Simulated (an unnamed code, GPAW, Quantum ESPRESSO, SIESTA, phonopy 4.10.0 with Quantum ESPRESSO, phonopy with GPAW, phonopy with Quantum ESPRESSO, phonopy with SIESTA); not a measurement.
**LaSbTe3 (Pm-3m): zone-centre modes from displaced atoms**

Aim: the zone-centre modes of LaSbTe3 (Pm-3m) from the forces on displaced atoms, in more than one program.

Method: DFT LDA, scalar-relativistic, plane waves, JTH PAW pseudopotentials (first level), in Quantum ESPRESSO 7.5.

The structure was built from a prototype and need not be the compound's stable phase.

### 1. Starting point

Symmetry: Pm-3m, No. 221, cubic system. Conventional cell: a = 5.762 Å, b = 5.762 Å, c = 5.762 Å, α = 90.00°, β = 90.00°, γ = 90.00°. Nearest to La lie 12 Te at 4.07 Å. Nearest to Sb lie 6 Te at 2.88 Å. Te has 2 Sb at 2.88 Å and 4 La at 4.07 Å nearest. Farther neighbours and most contacts between anions are not listed.

### 2. A first look

A cheap run with smearing and empty bands tells whether the crystal has a gap, which sets the smearing width and the k meshes later on.

This step: DFT PBEsol, scalar-relativistic, plane waves, PAW; PAW set soft_1 (unnamed code).

input.yaml reads:

```yaml
crystal:
  lattice:
    - [5.7618, 0.0, 0.0]
    - [0.0, 5.7618, 0.0]
    - [0.0, 0.0, 5.7618]
  atoms:
    - { symbol: La, position: [0.0, 0.0, 0.0] }
    - { symbol: Sb, position: [0.5, 0.5, 0.5] }
    - { symbol: Te, position: [0.5, 0.5, 0.0] }
    - { symbol: Te, position: [0.5, 0.0, 0.5] }
    - { symbol: Te, position: [0.0, 0.5, 0.5] }
kpoints:
  mp_grid: { grid: [4, 4, 4] }
hamiltonian:
  xc: pbesol
  pseudopotentials: { kind: paw, paw: { folder: soft_1 }, xc_functional: pbe }
scf:
  occupations: { method: gaussian, width: 0.1 }
output:
  forces: true
  stress: true
  eigenvalues: true
```

Started as:

```sh
> dft run input.yaml --threads 4 --pin off --max-ram 9216MiB --backend cpu --events-out ev --progress --plain --runs-dir out
```

Numbers of over 12 decimals in the logs are rounded to 6 here.

Output:

```text
Engine: dft, aarch64-unknown-linux-gnu
Pseudopotentials: kind: paw
Pseudopotential: La, paw, valence charge 11, recommended cutoff 420 eV (normal), soft_1/La.paw
Pseudopotential: Sb, paw, valence charge 15, recommended cutoff 420 eV (normal), soft_1/Sb.paw
Pseudopotential: Te, paw, valence charge 16, recommended cutoff 420 eV (normal), soft_1/Te.paw
Functional definition: PBEsol
  exchange = pbesol_x
  correlation = pbesol_c
Crystal: 5 atoms, lattice volume = 191.282 Å³
Basis set: ecut = 420 eV, 3743 PW (Γ), exchange–correlation on 80×80×80 points (8 copies of the dense FFT grid, shifted against one another)
Bands: 45, of which v1, the nominal top of the filled ones, is band 37 counted from 1 (36 counted from 0)
Symmetry: 48 space group operations
Space group: Pm-3m (ITA 221), of the structure as read, at distance tolerance 5.8e-5 Å
k-points: 10 of 64
[...]
--- Forces (eV/Å), atoms counted from 1 ---
  atom   1  La    -0.00000000     0.00000000     0.00000000
  atom   2  Sb     0.00000000    -0.00000000     0.00000000
  atom   3  Te     0.00000000    -0.00000000    -0.00000000
  atom   4  Te     0.00000000    -0.00000000     0.00000000
  atom   5  Te     0.00000000    -0.00000000     0.00000000
  max |Σ_I F_I| component: 9.22e-29 eV/Å
--- Stress (GPa, compression-positive) ---
       -2.841009       0.000000       0.000000
       -0.000000      -2.841009       0.000000
        0.000000       0.000000      -2.841009
  P = ⅓ Tr σ = -2.8410 GPa (-28.410 kbar)
--- Band table (eV; the first three rows and the last of 10) ---
  k-point 0: bands = [... 33 lower, 6.7016, 6.8813, 6.8813, 6.8813, 8.3117, 8.3392, 8.3392, 8.3392, ... 4 higher]
  k-point 1: bands = [... 33 lower, 6.3437, 6.3788, 6.6767, 6.6767, 8.2881, 8.3027, 8.3122, 8.3167, ... 4 higher]
  k-point 2: bands = [... 33 lower, 6.0384, 6.5140, 6.5140, 7.5347, 8.0224, 8.2954, 8.2990, 8.3016, ... 4 higher]
  k-point 9: bands = [... 33 lower, 7.8116, 7.8116, 7.8116, 7.8525, 7.8525, 7.8525, 8.2391, 8.2919, ... 4 higher]
[key lines of the parts left out:]
SCF converged after 14 iterations
Free energy (F): -33275.340821 eV
Fermi energy:    8.027348 eV
```

It took 2.2 s on 4 threads of Arm Neoverse V1, shared host; peak memory 0.56 GiB.

Numbers from this step:

| Item | Value |
| --- | --- |
| pressure | -2.841 GPa |
| volume per atom | 38.26 Å³ |
| gap on the k-mesh | 0 eV |

No gap opens on this mesh, so smearing is kept; the start stands at -2.8 GPa.

### 3. The level's own cell, Quantum ESPRESSO LDA

A level has its own equilibrium cell, which is sought here; levels that aren't relaxed below take the first one's cell. Plane waves with JTH PAW potentials: the basis doesn't move with the atoms and converges with the cutoff.

This step: DFT LDA, scalar-relativistic, plane waves, JTH PAW pseudopotentials (Quantum ESPRESSO 7.5).

relax.py reads:

```python
import os
import numpy as np
from ase.io import read, write
from ase.calculators.espresso import Espresso, EspressoProfile
from ase.constraints import FixSymmetry
from ase.optimize import BFGS
from ase.filters import FrechetCellFilter

def calculator(label):
    return Espresso(profile=EspressoProfile(command='mpirun -n 4 pw.x -nk 4', pseudo_dir=os.path.abspath('pseudo')), directory=label,
                    pseudopotentials={'La': 'La.upf', 'Sb': 'Sb.upf', 'Te': 'Te.upf'}, kpts=(6, 6, 6),
                    input_data=dict(ecutwfc=54.0, ecutrho=270.0, occupations='smearing', smearing='fd', degauss=0.00735, conv_thr=1e-10,
                                    mixing_beta=0.7, electron_maxstep=200, tprnfor=True, tstress=True, disk_io='none'))

atoms = read('POSCAR')
atoms.set_constraint(FixSymmetry(atoms, symprec=1e-3))
atoms.calc = calculator('relax')
opt = BFGS(FrechetCellFilter(atoms), trajectory='relax.traj')
if not opt.run(fmax=0.002, steps=80):
    raise RuntimeError('relaxation not converged')
print('cell', atoms.cell.cellpar().round(4), 'volume per atom', round(atoms.get_volume() / len(atoms), 4))
```

POSCAR reads:

```
La Sb Te
 1.0000000000000000
     5.7618000000000000    0.0000000000000000    0.0000000000000000
     0.0000000000000000    5.7618000000000000    0.0000000000000000
     0.0000000000000000    0.0000000000000000    5.7618000000000000
 La  Sb  Te 
   1   1   3
Direct
  0.0000000000000000  0.0000000000000000  0.0000000000000000
  0.5000000000000000  0.5000000000000000  0.5000000000000000
  0.5000000000000000  0.5000000000000000  0.0000000000000000
  0.5000000000000000  0.0000000000000000  0.5000000000000000
  0.0000000000000000  0.5000000000000000  0.5000000000000000
```

Started as:

```sh
> python relax.py
```

Output:

```text
[clock times left out]
Step          Energy          fmax
BFGS:    0   -26722.380920        0.953691
BFGS:    1   -26722.418203        0.885410
BFGS:    2   -26722.621593        0.150849
BFGS:    3   -26722.627241        0.018998
BFGS:    4   -26722.627234        0.000127
cell [ 5.572  5.572  5.572 90.    90.    90.   ] volume per atom 34.5996
```

The steps of the relaxation:

```tsv
step	energy less that of the first step (eV)	volume (Å³)
1	0.0000	191.28
2	-0.0373	189.72
3	-0.2407	170.64
4	-0.2463	173.30
5	-0.2463	173.00
```

```tsv
conventional cell, symmetrised	before	after	change
a (Å)	5.762	5.572	-3.3 %
b (Å)	5.762	5.572	-3.3 %
c (Å)	5.762	5.572	-3.3 %
volume (Å³/atom)	38.26	34.60	-9.6 %
```

The relaxed structure:

```
CELL_PARAMETERS angstrom
5.57203 0.00000 0.00000
0.00000 5.57203 0.00000
0.00000 0.00000 5.57203
ATOMIC_POSITIONS crystal
La 0.00000 0.00000 0.00000
Sb 0.50000 0.50000 0.50000
Te 0.50000 0.50000 0.00000
Te 0.50000 0.00000 0.50000
Te 0.00000 0.50000 0.50000
```

Numbers from this step:

```yaml
volume_per_atom: 34.60 Å³
```

The cutoff is raised for this step, since the stress converges more slowly than the forces and a low one would shrink the cell.

### 4. Forces on displaced atoms, Quantum ESPRESSO LDA (own cell)

At the zone centre all cells move alike, so single atoms of the unit cell are moved, by 0.03 Å along the few directions that symmetry leaves unlike.

forces.py reads:

```python
import os
import numpy as np
from ase.io import read, write
from ase.calculators.espresso import Espresso, EspressoProfile
from glob import glob

def calculator(label):
    return Espresso(profile=EspressoProfile(command='mpirun -n 4 pw.x -nk 4', pseudo_dir=os.path.abspath('pseudo')), directory=label,
                    pseudopotentials={'La': 'La.upf', 'Sb': 'Sb.upf', 'Te': 'Te.upf'}, kpts=(6, 6, 6),
                    input_data=dict(ecutwfc=40.0, ecutrho=200.0, occupations='smearing', smearing='fd', degauss=0.00735, conv_thr=1e-10,
                                    mixing_beta=0.7, electron_maxstep=200, tprnfor=True, tstress=False, disk_io='none'))

forces = []
for name in sorted(glob('POSCAR-*')):
    atoms = read(name, format='vasp')
    atoms.calc = calculator(name.replace('POSCAR', 'disp'))
    forces.append(atoms.get_forces())
    print(name, 'energy', round(atoms.get_potential_energy(), 6), 'eV  largest force', round(float(abs(forces[-1]).max()), 5), 'eV/A', flush=True)
np.save('forces.npy', np.array(forces))
```

POSCAR reads:

```
La Sb Te
 1.0000000000000000
     5.5720311999999970    0.0000000000000000    0.0000000000000000
     0.0000000000000000    5.5720311999999970    0.0000000000000000
     0.0000000000000000    0.0000000000000000    5.5720311999999970
 La  Sb  Te 
   1   1   3
Direct
  0.0000000000000000  0.0000000000000000  0.0000000000000000
  0.5000000000000000  0.5000000000000000  0.5000000000000000
  0.5000000000000000  0.5000000000000000  0.0000000000000000
  0.5000000000000000  0.0000000000000000  0.5000000000000000
  0.0000000000000000  0.5000000000000000  0.5000000000000000
```

displace.py reads:

```python
import phonopy
from phonopy.interface.calculator import read_crystal_structure, write_supercells_with_displacements

cell, info = read_crystal_structure('POSCAR', interface_mode='vasp')
ph = phonopy.Phonopy(cell, supercell_matrix=[1, 1, 1], primitive_matrix='P')
ph.generate_displacements(distance=0.03)
write_supercells_with_displacements('vasp', ph.supercell, ph.supercells_with_displacements)
ph.save('phonopy_disp.yaml')
print(len(ph.supercells_with_displacements), 'displaced supercells of', len(ph.supercell), 'atoms')
```

Started as:

```sh
> python displace.py
> python forces.py
```

Output:

```text
POSCAR-001 energy -26722.619014 eV  largest force 0.06982 eV/A
POSCAR-002 energy -26722.617855 eV  largest force 0.10231 eV/A
POSCAR-003 energy -26722.616849 eV  largest force 0.14501 eV/A
```

The largest force components lie between 0.070 and 0.15 eV/Å. The forces are taken at 40 Ry, well under the cutoff of the relaxation, so they carry a larger basis error.

### 5. From forces to phonons, Quantum ESPRESSO LDA (own cell)

Forces over shifts give the constants, symmetry fills in the rest, and the drift of the forces is removed so that the acoustic modes vanish at Γ.

phonons.py reads:

```python
import numpy as np
import phonopy

ph = phonopy.load('phonopy_disp.yaml', produce_fc=False, is_nac=False)
f = np.load('forces.npy')
ph.forces = f - f.mean(axis=1, keepdims=True)
ph.produce_force_constants()
ph.symmetrize_force_constants()
ph.run_qpoints([[0, 0, 0]])
print('THz', np.round(ph.qpoints.frequencies[0], 3))
ph.set_irreps([0, 0, 0], degeneracy_tolerance=0.05)
ph.show_irreps()
```

Started as:

```sh
> python phonons.py
```

Output:

```text
THz [-2.906 -2.906 -2.906 -2.111 -2.111 -2.111 -1.553 -1.553 -1.553 -0.
 -0.     0.     4.208  4.208  4.208]

-------------------------------
  Irreducible representations
-------------------------------
q-point: [0. 0. 0.]
Point group: m-3m
Point group at q-point: m-3m

Original rotation matrices:

     1         2         3         4         5         6
 --------  --------  --------  --------  --------  --------
  1  0  0  -1  0  0   0 -1  0   0  1  0  -1  0  0   1  0  0
  0  1  0   0 -1  0   1  0  0  -1  0  0   0 -1  0   0  1  0
  0  0  1   0  0 -1   0  0  1   0  0 -1   0  0  1   0  0 -1

     7         8         9        10        11        12
 --------  --------  --------  --------  --------  --------
  0  1  0   0 -1  0   1  0  0  -1  0  0   0 -1  0   0  1  0
 -1  0  0   1  0  0   0 -1  0   0  1  0  -1  0  0   1  0  0
  0  0  1   0  0 -1   0  0 -1   0  0  1   0  0 -1   0  0  1

    13        14        15        16        17        18
 --------  --------  --------  --------  --------  --------
 -1  0  0   1  0  0   0  1  0   0 -1  0   0  0  1   0  0 -1
  0  1  0   0 -1  0   1  0  0  -1  0  0   1  0  0  -1  0  0
  0  0 -1   0  0  1   0  0 -1   0  0  1   0  1  0   0 -1  0

    19        20        21        22        23        24
 --------  --------  --------  --------  --------  --------
  0  0  1   0  0 -1   0  0  1   0  0 -1   0  0  1   0  0 -1
  0 -1  0   0  1  0  -1  0  0   1  0  0   0  1  0   0 -1  0
  1  0  0  -1  0  0   0 -1  0   0  1  0  -1  0  0   1  0  0

    25        26        27        28        29        30
 --------  --------  --------  --------  --------  --------
  0  0 -1   0  0  1   0  0 -1   0  0  1   0  0 -1   0  0  1
  1  0  0  -1  0  0   0 -1  0   0  1  0  -1  0  0   1  0  0
  0 -1  0   0  1  0  -1  0  0   1  0  0   0  1  0   0 -1  0

    31        32        33        34        35        36
 --------  --------  --------  --------  --------  --------
  0  0 -1   0  0  1   0  1  0   0 -1  0   1  0  0  -1  0  0
[...]
37        38        39        40        41        42
 --------  --------  --------  --------  --------  --------
[...]
43        44        45        46        47        48
 --------  --------  --------  --------  --------  --------
[...]
Transformation matrix:

 1.000  0.000  0.000
 0.000  1.000  0.000
 0.000  0.000  1.000

Rotation matrices after transformation matrix:

     E         i        C4        S4       C4^2       sgh
 --------  --------  --------  --------  --------  --------
[...]
C4        S4       C4^2       sgh       C2        sgd
 --------  --------  --------  --------  --------  --------
[...]
C4^2       sgh       C2        sgd       C3        S6
 --------  --------  --------  --------  --------  --------
[...]
C2        sgd       C3        S6        C4        S4
 --------  --------  --------  --------  --------  --------
[...]
C3        S6        C2        sgd       C3        S6
 --------  --------  --------  --------  --------  --------
[...]
C4        S4        C3        S6        C4        S4
 --------  --------  --------  --------  --------  --------
[...]
0  1  0   0 -1  0   0  0  1   0  0 -1   0  0  1   0  0 -1
  1  0  0  -1  0  0   1  0  0  -1  0  0   0 -1  0   0  1  0

    C3        S6        C2        sgd       C3        S6
 --------  --------  --------  --------  --------  --------
  0 -1  0   0  1  0  -1  0  0   1  0  0   0 -1  0   0  1  0
  0  0  1   0  0 -1   0  0  1   0  0 -1   0  0 -1   0  0  1
 -1  0  0   1  0  0   0  1  0   0 -1  0   1  0  0  -1  0  0

    C2        sgd       C3        S6        C4        S4
 --------  --------  --------  --------  --------  --------
 -1  0  0   1  0  0   0  1  0   0 -1  0   1  0  0  -1  0  0
  0  0 -1   0  0  1   0  0 -1   0  0  1   0  0 -1   0  0  1
  0 -1  0   0  1  0  -1  0  0   1  0  0   0  1  0   0 -1  0

Character table:

  1 (  -2.906): T1u
    ( 3,   0.0) ( 3, 180.0) ( 1,   0.0) ( 1, 180.0) ( 1, 180.0) ( 1,   0.0)
    ( 1,   0.0) ( 1, 180.0) ( 1, 180.0) ( 1,   0.0) ( 1, 180.0) ( 1,   0.0)
    ( 1, 180.0) ( 1,   0.0) ( 1, 180.0) ( 1,   0.0) ( 0,   0.0) ( 0,   0.0)
    ( 1, 180.0) ( 1,   0.0) ( 0,   0.0) ( 0,   0.0) ( 1,   0.0) ( 1, 180.0)
    ( 0,   0.0) ( 0,   0.0) ( 1, 180.0) ( 1,   0.0) ( 0,   0.0) ( 0,   0.0)
    ( 1,   0.0) ( 1, 180.0) ( 0,   0.0) ( 0,   0.0) ( 1,   0.0) ( 1, 180.0)
    ( 0,   0.0) ( 0,   0.0) ( 1, 180.0) ( 1,   0.0) ( 0,   0.0) ( 0,   0.0)
    ( 1, 180.0) ( 1,   0.0) ( 0,   0.0) ( 0,   0.0) ( 1,   0.0) ( 1, 180.0)

  4 (  -2.111): T2u
    ( 3,   0.0) ( 3, 180.0) ( 1, 180.0) ( 1,   0.0) ( 1, 180.0) ( 1,   0.0)
    ( 1, 180.0) ( 1,   0.0) ( 1, 180.0) ( 1,   0.0) ( 1,   0.0) ( 1, 180.0)
    ( 1, 180.0) ( 1,   0.0) ( 1,   0.0) ( 1, 180.0) ( 0,   0.0) ( 0,   0.0)
    ( 1,   0.0) ( 1, 180.0) ( 0,   0.0) ( 0,   0.0) ( 1, 180.0) ( 1,   0.0)
    ( 0,   0.0) ( 0,   0.0) ( 1,   0.0) ( 1, 180.0) ( 0,   0.0) ( 0,   0.0)
    ( 1, 180.0) ( 1,   0.0) ( 0,   0.0) ( 0,   0.0) ( 1, 180.0) ( 1,   0.0)
    ( 0,   0.0) ( 0,   0.0) ( 1,   0.0) ( 1, 180.0) ( 0,   0.0) ( 0,   0.0)
    ( 1,   0.0) ( 1, 180.0) ( 0,   0.0) ( 0,   0.0) ( 1, 180.0) ( 1,   0.0)

  7 (  -1.553): T1u
[...]
10 (  -0.000): T1u
[...]
13 (   4.208): T1u
    ( 3,   0.0) ( 3, 180.0) ( 1,   0.0) ( 1, 180.0) ( 1, 180.0) ( 1,   0.0)
    ( 1,   0.0) ( 1, 180.0) ( 1, 180.0) ( 1,   0.0) ( 1, 180.0) ( 1,   0.0)
    ( 1, 180.0) ( 1,   0.0) ( 1, 180.0) ( 1,   0.0) ( 0,   0.0) ( 0,   0.0)
    ( 1, 180.0) ( 1,   0.0) ( 0,   0.0) ( 0,   0.0) ( 1,   0.0) ( 1, 180.0)
    ( 0,   0.0) ( 0,   0.0) ( 1, 180.0) ( 1,   0.0) ( 0,   0.0) ( 0,   0.0)
    ( 1,   0.0) ( 1, 180.0) ( 0,   0.0) ( 0,   0.0) ( 1,   0.0) ( 1, 180.0)
    ( 0,   0.0) ( 0,   0.0) ( 1, 180.0) ( 1,   0.0) ( 0,   0.0) ( 0,   0.0)
    ( 1, 180.0) ( 1,   0.0) ( 0,   0.0) ( 0,   0.0) ( 1,   0.0) ( 1, 180.0)
```

Numbers from this step:

- highest optical zone-centre mode (no LO-TO term): 140.4 cm⁻¹
- lowest optical zone-centre mode: -96.94 cm⁻¹

No LO-TO term; unit eigenvectors of the mass-weighted matrix. Modes at Γ, with each element's share of the kinetic energy (negative means imaginary):

```tsv
mode	frequency (cm⁻¹)	symmetry	La %	Sb %	Te %
1	-96.9	T1u	38	14	49
2	-96.9	T1u	38	14	49
3	-96.9	T1u	38	14	49
4	-70.4	T2u	0	0	100
5	-70.4	T2u	0	0	100
6	-70.4	T2u	0	0	100
7	-51.8	T1u	40	51	9
8	-51.8	T1u	40	51	9
9	-51.8	T1u	40	51	9
10	0.0	T1u	22	19	59
11	0.0	T1u	22	19	59
12	0.0	T1u	22	19	59
13	140.4	T1u	0	16	83
14	140.4	T1u	0	16	83
15	140.4	T1u	0	16	83
```

Displacements in mode 3 (-96.9 cm⁻¹), the largest set to 1:
```
La1  0.84 -0.61  1.00
Sb2  0.54 -0.39  0.64
Te3 -0.70  0.51 -0.02
Te4 -0.70  0.01 -0.84
Te5 -0.02  0.51 -0.84
```

Displacements in mode 7 (-51.8 cm⁻¹), the largest set to 1:
```
La1 -0.83  0.13 -0.40
Sb2  1.00 -0.16  0.48
Te3 -0.18  0.03  0.15
Te4 -0.18 -0.05 -0.09
Te5  0.31  0.03 -0.09
```

The lowest optical mode at Γ is imaginary, 97i cm⁻¹.

### 6. Relaxing the cell, GPAW LDA

A level has its own equilibrium cell, which is sought here; levels that aren't relaxed below take the first one's cell. Plane waves don't move with the atoms and converge with the cutoff; the PAW setups add fixed atomic parts.

This step: DFT LDA, scalar-relativistic, plane waves, GPAW PAW setups (GPAW 26.7.0).

relax.py reads:

```python
import os
import numpy as np
from ase.io import read, write
from gpaw import GPAW, PW, FermiDirac
from ase.constraints import FixSymmetry
from ase.optimize import BFGS
from ase.filters import FrechetCellFilter

def calculator(label):
    return GPAW(mode=PW(650), xc='LDA', kpts={'size': (6, 6, 6), 'gamma': True}, occupations=FermiDirac(0.1),
                convergence={'forces': 1e-4, 'density': 1e-7}, maxiter=200, txt=label + '.txt')

atoms = read('POSCAR')
atoms.set_constraint(FixSymmetry(atoms, symprec=1e-3))
atoms.calc = calculator('relax')
opt = BFGS(FrechetCellFilter(atoms), trajectory='relax.traj')
if not opt.run(fmax=0.002, steps=80):
    raise RuntimeError('relaxation not converged')
print('cell', atoms.cell.cellpar().round(4), 'volume per atom', round(atoms.get_volume() / len(atoms), 4))
```

POSCAR is that of step 4.

Started as:

```sh
> mpirun -n 4 gpaw python relax.py
```

Output:

```text
[clock times left out]
Step          Energy          fmax
BFGS:    0      -23.417769        0.073729
BFGS:    1      -23.417980        0.067066
BFGS:    2      -23.418971        0.000590
cell [ 5.5591  5.5591  5.5591 90.     90.     90.    ] volume per atom 34.3584
cell [ 5.5591  5.5591  5.5591 90.     90.     90.    ] volume per atom 34.3584
cell [ 5.5591  5.5591  5.5591 90.     90.     90.    ] volume per atom 34.3584
cell [ 5.5591  5.5591  5.5591 90.     90.     90.    ] volume per atom 34.3584
```

Step by step:

```tsv
step	energy less that of the first step (eV)	volume (Å³)
1	0.0000	173.00
2	-0.0002	172.89
3	-0.0012	171.79
```

```tsv
conventional cell, symmetrised	before	after	change
a (Å)	5.572	5.559	-0.2 %
b (Å)	5.572	5.559	-0.2 %
c (Å)	5.572	5.559	-0.2 %
volume (Å³/atom)	34.60	34.36	-0.7 %
```

The relaxed structure:

```
CELL_PARAMETERS angstrom
5.55906 0.00000 0.00000
0.00000 5.55906 0.00000
0.00000 0.00000 5.55906
ATOMIC_POSITIONS crystal
La 0.00000 0.00000 0.00000
Sb 0.50000 0.50000 0.50000
Te 0.50000 0.50000 0.00000
Te 0.50000 0.00000 0.50000
Te 0.00000 0.50000 0.50000
```

Worked out from the results:

```
volume per atom : 34.36 Å³
```

Its volume is 0.7 % below that of the first level. The cutoff is raised for this step, since the stress converges more slowly than the forces and a low one would shrink the cell.

[end of part 1 of 3]

[Host names and launcher messages were left out of these logs when they were recorded.]

[Logs are printed without paths, hosts, clocks, repeated set-up lines and the standing remarks that a program may print on its own settings, such as how far it seeks lower states.]

[Hosts, paths, dates, database ids (printed as entryN), source tags and the programs' standing remarks are cut or masked in the printed files.]
